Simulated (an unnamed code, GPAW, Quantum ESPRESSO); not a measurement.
# Na3AsBr6: valence-band photoemission, part 5 of 9

What would valence photoemission of Na3AsBr6 look like, and what sets its shape?

unnamed code, Quantum ESPRESSO 7.5 and GPAW 26.7.0; DFT, PBE, plane-wave PAW, default files, scalar-relativistic (the session's first sound run).

So far. Step 4 (With LDA): At this level the gap is 2.38 eV on the path. Step 5 (The same cell in Quantum ESPRESSO): At this level the gap is 2.48 eV on the k-mesh of the self-consistent run, which can miss the band edges.

**6. Quantum ESPRESSO: denser mesh**

Level of this step: DFT, PBE, plane waves, ultrasoft GBRV pseudopotentials, scalar-relativistic (Quantum ESPRESSO).

The levels for the density of states are solved on the fixed potential, without another SCF cycle.

The input, nscf.in:

```
&control
  calculation = 'nscf'
  prefix = 'pes'
  outdir = './tmp'
  pseudo_dir = './pp'
  verbosity = 'high'
/
&system
  ibrav = 0
  nat = 10
  ntyp = 3
  ecutwfc = 40.0
  ecutrho = 200.0
  occupations = 'smearing'
  nbnd = 61
  smearing = 'fd'
  degauss = 0.00147
/
&electrons
  conv_thr = 1e-08
  mixing_beta = 0.5
  electron_maxstep = 120
  diago_full_acc = .true.
/
ATOMIC_SPECIES
Br 79.9040 br_pbe_v1.4.uspp.F.UPF
As 74.9216 as_pbe_v1.uspp.F.UPF
Na 22.9898 na_pbe_v1.5.uspp.F.UPF
CELL_PARAMETERS angstrom
 0.000000000 5.507640000 5.507640000
 5.507640000 0.000000000 5.507640000
 5.507640000 5.507640000 0.000000000
ATOMIC_POSITIONS crystal
Br 0.759626000 0.759626000 0.240374000
Br 0.759626000 0.240374000 0.759626000
Br 0.240374000 0.759626000 0.240374000
Br 0.240374000 0.759626000 0.759626000
Br 0.240374000 0.240374000 0.759626000
Br 0.759626000 0.240374000 0.240374000
As 0.000000000 0.000000000 0.000000000
Na 0.500000000 0.500000000 0.500000000
Na 0.250000000 0.250000000 0.250000000
Na 0.750000000 0.750000000 0.750000000
K_POINTS automatic
6 6 6 0 0 0
```

Run with:

```bash
$ OMP_NUM_THREADS=1 mpirun -n 4 pw.x -nk 4 -in nscf.in > nscf.out
```

The program printed:

```text
[banner, memory and clock lines left out]
Program PWSCF v.7.5 starts

          URL

     Atomic positions and unit cell read from directory:
     ./tmp/pes.save/

     Message from routine setup:
     using ibrav=0 with symmetry is DISCOURAGED, use correct ibrav instead

     G-vector sticks info

     bravais-lattice index     =            0
     lattice parameter (alat)  =      14.7190  a.u.
     unit-cell volume          =    2254.8790 (a.u.)^3
     number of atoms/cell      =           10
     number of atomic types    =            3
     number of electrons       =        74.00
     number of Kohn-Sham states=           61
     kinetic-energy cutoff     =      40.0000  Ry
     charge density cutoff     =     200.0000  Ry
     Exchange-correlation=  SLA  PW   PBX  PBC
                           (   1   4   3   4   0   0   0)

     celldm(1)=  14.719037  celldm(2)=   0.000000  celldm(3)=   0.000000
     celldm(4)=   0.000000  celldm(5)=   0.000000  celldm(6)=   0.000000

     crystal axes: (cart. coord. in units of alat)
               a(1) = (   0.000000   0.707107   0.707107 )
               a(2) = (   0.707107   0.000000   0.707107 )
               a(3) = (   0.707107   0.707107   0.000000 )

     reciprocal axes: (cart. coord. in units 2 pi/alat)
               b(1) = ( -0.707107  0.707107  0.707107 )
               b(2) = (  0.707107 -0.707107  0.707107 )
               b(3) = (  0.707107  0.707107 -0.707107 )

     PseudoPot. # 1 for Br read from file:
     ./pp/br_pbe_v1.4.uspp.F.UPF
     Pseudo is Ultrasoft + core correction, Zval =  7.0
     Generated by new atomic code, or converted to UPF format
     Using radial grid of  879 points,  6 beta functions with:
                l(1) =   0
                l(2) =   0
                l(3) =   1
                l(4) =   1
                l(5) =   2
                l(6) =   2
     Q(r) pseudized with  8 coefficients,  rinner =    1.100   1.100   1.100
                                                       1.100   1.100

     PseudoPot. # 2 for As read from file:
     ./pp/as_pbe_v1.uspp.F.UPF
     Pseudo is Ultrasoft + core correction, Zval =  5.0
     Generated by new atomic code, or converted to UPF format
     Using radial grid of  875 points,  6 beta functions with:
                l(1) =   0
                l(2) =   0
                l(3) =   1
                l(4) =   1
                l(5) =   2
                l(6) =   2
     Q(r) pseudized with  8 coefficients,  rinner =    1.300   1.300   1.300
                                                       1.300   1.300

     PseudoPot. # 3 for Na read from file:
     ./pp/na_pbe_v1.5.uspp.F.UPF
     Pseudo is Ultrasoft, Zval =  9.0
     Generated by new atomic code, or converted to UPF format
     Using radial grid of  819 points,  5 beta functions with:
                l(1) =   0
                l(2) =   0
                l(3) =   1
                l(4) =   1
                l(5) =   2
     Q(r) pseudized with  8 coefficients,  rinner =    1.250   1.250   1.250
                                                       1.250   1.250

     atomic species   valence    mass     pseudopotential
     Br                7.00    79.90400     Br( 1.00)
     As                5.00    74.92160     As( 1.00)
     Na                9.00    22.98980     Na( 1.00)

     48 Sym. Ops., with inversion, found

                                    s                        frac. trans.

      isym =  1     identity

 cryst.   s( 1) = (     1          0          0      )
                  (     0          1          0      )
                  (     0          0          1      )

 cart.    s( 1) = (  1.0000000 -0.0000000  0.0000000 )
                  ( -0.0000000  1.0000000  0.0000000 )
                  ( -0.0000000  0.0000000  1.0000000 )

      isym =  2     180 deg rotation - cart. axis [0,0,1]

 cryst.   s( 2) = (     0          1         -1      )
                  (     1          0         -1      )
                  (     0          0         -1      )

 cart.    s( 2) = ( -1.0000000  0.0000000  0.0000000 )
                  (  0.0000000 -1.0000000  0.0000000 )
                  (  0.0000000 -0.0000000  1.0000000 )

      isym =  3     180 deg rotation - cart. axis [0,1,0]

 cryst.   s( 3) = (     0         -1          1      )
                  (     0         -1          0      )
                  (     1         -1          0      )

 cart.    s( 3) = ( -1.0000000 -0.0000000 -0.0000000 )
                  (  0.0000000  1.0000000 -0.0000000 )
                  (  0.0000000  0.0000000 -1.0000000 )

      isym =  4     180 deg rotation - cart. axis [1,0,0]

 cryst.   s( 4) = (    -1          0          0      )
                  (    -1          0          1      )
                  (    -1          1          0      )

 cart.    s( 4) = (  1.0000000  0.0000000 -0.0000000 )
                  ( -0.0000000 -1.0000000 -0.0000000 )
                  ( -0.0000000 -0.0000000 -1.0000000 )

      isym =  5     180 deg rotation - cart. axis [1,1,0]

 cryst.   s( 5) = (    -1          0          1      )
[...]
cart.    s( 5) = ( -0.0000000  1.0000000 -0.0000000 )
[...]
isym =  6     180 deg rotation - cart. axis [1,-1,0]

 cryst.   s( 6) = (     0         -1          0      )
[...]
cart.    s( 6) = (  0.0000000 -1.0000000 -0.0000000 )
[...]
isym =  7      90 deg rotation - cart. axis [0,0,-1]

 cryst.   s( 7) = (     0          1          0      )
[...]
cart.    s( 7) = (  0.0000000  1.0000000  0.0000000 )
[...]
isym =  8      90 deg rotation - cart. axis [0,0,1]

 cryst.   s( 8) = (     1          0         -1      )
[...]
cart.    s( 8) = ( -0.0000000 -1.0000000  0.0000000 )
[...]
isym =  9     180 deg rotation - cart. axis [1,0,1]

 cryst.   s( 9) = (    -1          1          0      )
[...]
cart.    s( 9) = (  0.0000000  0.0000000  1.0000000 )
[...]
isym = 10     180 deg rotation - cart. axis [-1,0,1]

 cryst.   s(10) = (     0          0         -1      )
[...]
cart.    s(10) = ( -0.0000000  0.0000000 -1.0000000 )
[...]
isym = 11      90 deg rotation - cart. axis [0,1,0]

 cryst.   s(11) = (     0          0          1      )
[...]
cart.    s(11) = ( -0.0000000 -0.0000000  1.0000000 )
[...]
isym = 12      90 deg rotation - cart. axis [0,-1,0]

 cryst.   s(12) = (     1         -1          0      )
[...]
k(   10) = (   0.4714045   0.0000000  -0.0000000), wk =   0.0555556
        k(   11) = (  -0.1178511  -0.5892557   0.5892557), wk =   0.2222222
        k(   12) = (  -0.0000000  -0.4714045   0.4714045), wk =   0.1111111
        k(   13) = (  -0.7071068   0.0000000   0.0000000), wk =   0.0277778
        k(   14) = (  -0.2357023  -0.4714045   0.7071068), wk =   0.2222222
        k(   15) = (  -0.1178511  -0.3535534   0.5892557), wk =   0.2222222
        k(   16) = (  -0.7071068   0.2357023   0.0000000), wk =   0.1111111

                       cryst. coord.
[...]
k(    9) = (  -0.0000000   0.1666667  -0.1666667), wk =   0.1111111
        k(   10) = (  -0.0000000   0.3333333   0.3333333), wk =   0.0555556
        k(   11) = (   0.0000000   0.3333333  -0.5000000), wk =   0.2222222
        k(   12) = (   0.0000000   0.3333333  -0.3333333), wk =   0.1111111
        k(   13) = (   0.0000000  -0.5000000  -0.5000000), wk =   0.0277778
        k(   14) = (   0.1666667   0.3333333  -0.5000000), wk =   0.2222222
        k(   15) = (   0.1666667   0.3333333  -0.3333333), wk =   0.2222222
        k(   16) = (   0.1666667  -0.5000000  -0.3333333), wk =   0.1111111

     Dense  grid:   107779 G-vectors     FFT dimensions: (  72,  72,  72)

     Smooth grid:    77233 G-vectors     FFT dimensions: (  60,  60,  60)

     The potential is recalculated from file :
     ./tmp/pes.save/charge-density

     Starting wfcs are   43 randomized atomic wfcs +   18 random wfcs

     Band Structure Calculation
     Davidson diagonalization with overlap

     Computing kpt #:     1  of     4 on this pool

     Computing kpt #:     2  of     4 on this pool

     Computing kpt #:     3  of     4 on this pool

     Computing kpt #:     4  of     4 on this pool

     ethr =  1.35E-11,  avg # of iterations = 77.3

     End of band structure calculation

          k = 0.0000 0.0000 0.0000 (  9577 PWs)   bands (ev):

   -50.7773 -50.7773 -49.2866 -22.6751 -22.6751 -22.6751 -22.6750 -22.6750
   -22.6750 -21.2157 -21.2157 -21.2157 -12.9950 -12.1736 -12.1736 -12.1736
   -11.9424 -11.9424  -8.4744  -2.5955  -2.5955  -2.5955  -1.0332  -1.0332
    -1.0332  -0.0782  -0.0183  -0.0183   0.3075   0.3075   0.3075   0.3631
     0.3631   0.3631   0.9752   0.9752   0.9752   4.1641   4.1851   4.1851
     4.1851   4.9380   8.1130   8.1130   8.1811   8.1811   8.1811   9.1111
     9.2603   9.2603   9.2603   9.4266   9.4266   9.4266  10.0484  10.0484
    10.0484  11.7066  11.7066  11.7066  12.4101

     occupation numbers
     1.0000   1.0000   1.0000   1.0000   1.0000   1.0000   1.0000   1.0000
     1.0000   1.0000   1.0000   1.0000   1.0000   1.0000   1.0000   1.0000
     1.0000   1.0000   1.0000   1.0000   1.0000   1.0000   1.0000   1.0000
     1.0000   1.0000   1.0000   1.0000   1.0000   1.0000   1.0000   1.0000
     1.0000   1.0000   1.0000   1.0000   1.0000   0.0000   0.0000   0.0000
     0.0000   0.0000   0.0000   0.0000   0.0000   0.0000   0.0000   0.0000
     0.0000   0.0000   0.0000   0.0000   0.0000   0.0000   0.0000   0.0000
     0.0000   0.0000   0.0000   0.0000   0.0000

          k = 0.1179 0.1179-0.1179 (  9618 PWs)   bands (ev):

   -50.7773 -50.7773 -49.2866 -22.6751 -22.6751 -22.6751 -22.6750 -22.6750
   -22.6750 -21.2157 -21.2157 -21.2157 -12.9774 -12.2021 -12.1653 -12.1653
[...]
10.1684  11.4170  11.4170  11.9207  12.1832

     occupation numbers
[...]
0.0000   0.0000   0.0000   0.0000   0.0000

          k = 0.2357 0.2357-0.2357 (  9657 PWs)   bands (ev):

[...]
10.5541  10.8735  10.8735  11.7872  12.2025

     occupation numbers
[...]
0.0000   0.0000   0.0000   0.0000   0.0000

          k =-0.3536-0.3536 0.3536 (  9684 PWs)   bands (ev):

[...]
10.8176  11.2980  11.2980  11.6333  11.8611

     occupation numbers
[...]
0.0000   0.0000   0.0000   0.0000   0.0000

          k = 0.2357 0.0000-0.0000 (  9637 PWs)   bands (ev):

[...]
10.1489  11.4423  11.4423  11.8617  11.9020

     occupation numbers
[...]
0.0000   0.0000   0.0000   0.0000   0.0000

          k = 0.3536 0.1179-0.1179 (  9633 PWs)   bands (ev):

[...]
10.5298  10.9444  11.0250  11.6658  11.8328

     occupation numbers
[...]
0.0000   0.0000   0.0000   0.0000   0.0000

          k =-0.2357-0.4714 0.4714 (  9624 PWs)   bands (ev):

[...]
10.8745  11.0515  11.2142  11.6706  11.8742

     occupation numbers
[...]
0.0000   0.0000   0.0000   0.0000   0.0000

          k =-0.1179-0.3536 0.3536 (  9615 PWs)   bands (ev):

[...]
10.7787  10.9718  10.9720  11.8484  12.0965

     occupation numbers
[...]
0.0000   0.0000   0.0000   0.0000   0.0000

          k = 0.0000-0.2357 0.2357 (  9625 PWs)   bands (ev):

[...]
occupation numbers
[...]
k = 0.4714 0.0000-0.0000 (  9605 PWs)   bands (ev):

[...]
occupation numbers
[...]
k =-0.1179-0.5893 0.5893 (  9646 PWs)   bands (ev):

[...]
occupation numbers
[...]
k =-0.0000-0.4714 0.4714 (  9649 PWs)   bands (ev):

[...]
occupation numbers
[...]
k =-0.7071 0.0000 0.0000 (  9640 PWs)   bands (ev):

[...]
10.6062  10.7095  11.3886  11.4761  11.4761

     occupation numbers
[...]
0.0000   0.0000   0.0000   0.0000   0.0000

          k =-0.2357-0.4714 0.7071 (  9628 PWs)   bands (ev):

[...]
10.7673  10.8222  11.0053  11.5527  11.7121

     occupation numbers
[...]
0.0000   0.0000   0.0000   0.0000   0.0000

          k =-0.1179-0.3536 0.5893 (  9640 PWs)   bands (ev):

[...]
10.9353  11.1220  11.2676  11.4278  11.8804

     occupation numbers
[...]
0.0000   0.0000   0.0000   0.0000   0.0000

          k =-0.7071 0.2357 0.0000 (  9650 PWs)   bands (ev):

[...]
8.8782   8.9720   9.5768  10.0455  10.0939  10.3323  10.5263  10.7808
    10.9144  10.9207  10.9371  11.3495  11.7553

     occupation numbers
     1.0000   1.0000   1.0000   1.0000   1.0000   1.0000   1.0000   1.0000
     1.0000   1.0000   1.0000   1.0000   1.0000   1.0000   1.0000   1.0000
     1.0000   1.0000   1.0000   1.0000   1.0000   1.0000   1.0000   1.0000
     1.0000   1.0000   1.0000   1.0000   1.0000   1.0000   1.0000   1.0000
     1.0000   1.0000   1.0000   1.0000   1.0000   0.0000   0.0000   0.0000
     0.0000   0.0000   0.0000   0.0000   0.0000   0.0000   0.0000   0.0000
     0.0000   0.0000   0.0000   0.0000   0.0000   0.0000   0.0000   0.0000
     0.0000   0.0000   0.0000   0.0000   0.0000

     the Fermi energy is     2.6746 ev
     (compare with:     2.6746 eV, computed in scf)

     XML data file, pseudopotentials, collected wavefunctions

```

(Continued in part 6 of 9.)

[Logs are printed without paths, hosts, clocks, repeated set-up lines and the standing remarks that a program may print on its own settings, such as how far it seeks lower states.]

[Hosts, paths, dates, database ids (printed as entryN), source tags and the programs' standing remarks are cut or masked in the printed files.]

[Maps of the electrostatic potential energy from the unnamed code leave out the sawtooth potential of an applied field or a dipole correction, so their vacuum need not be flat; work functions include it.]

[Peak lists hold at most the 14 tallest peaks of each spectrum; further lines can be left out.]
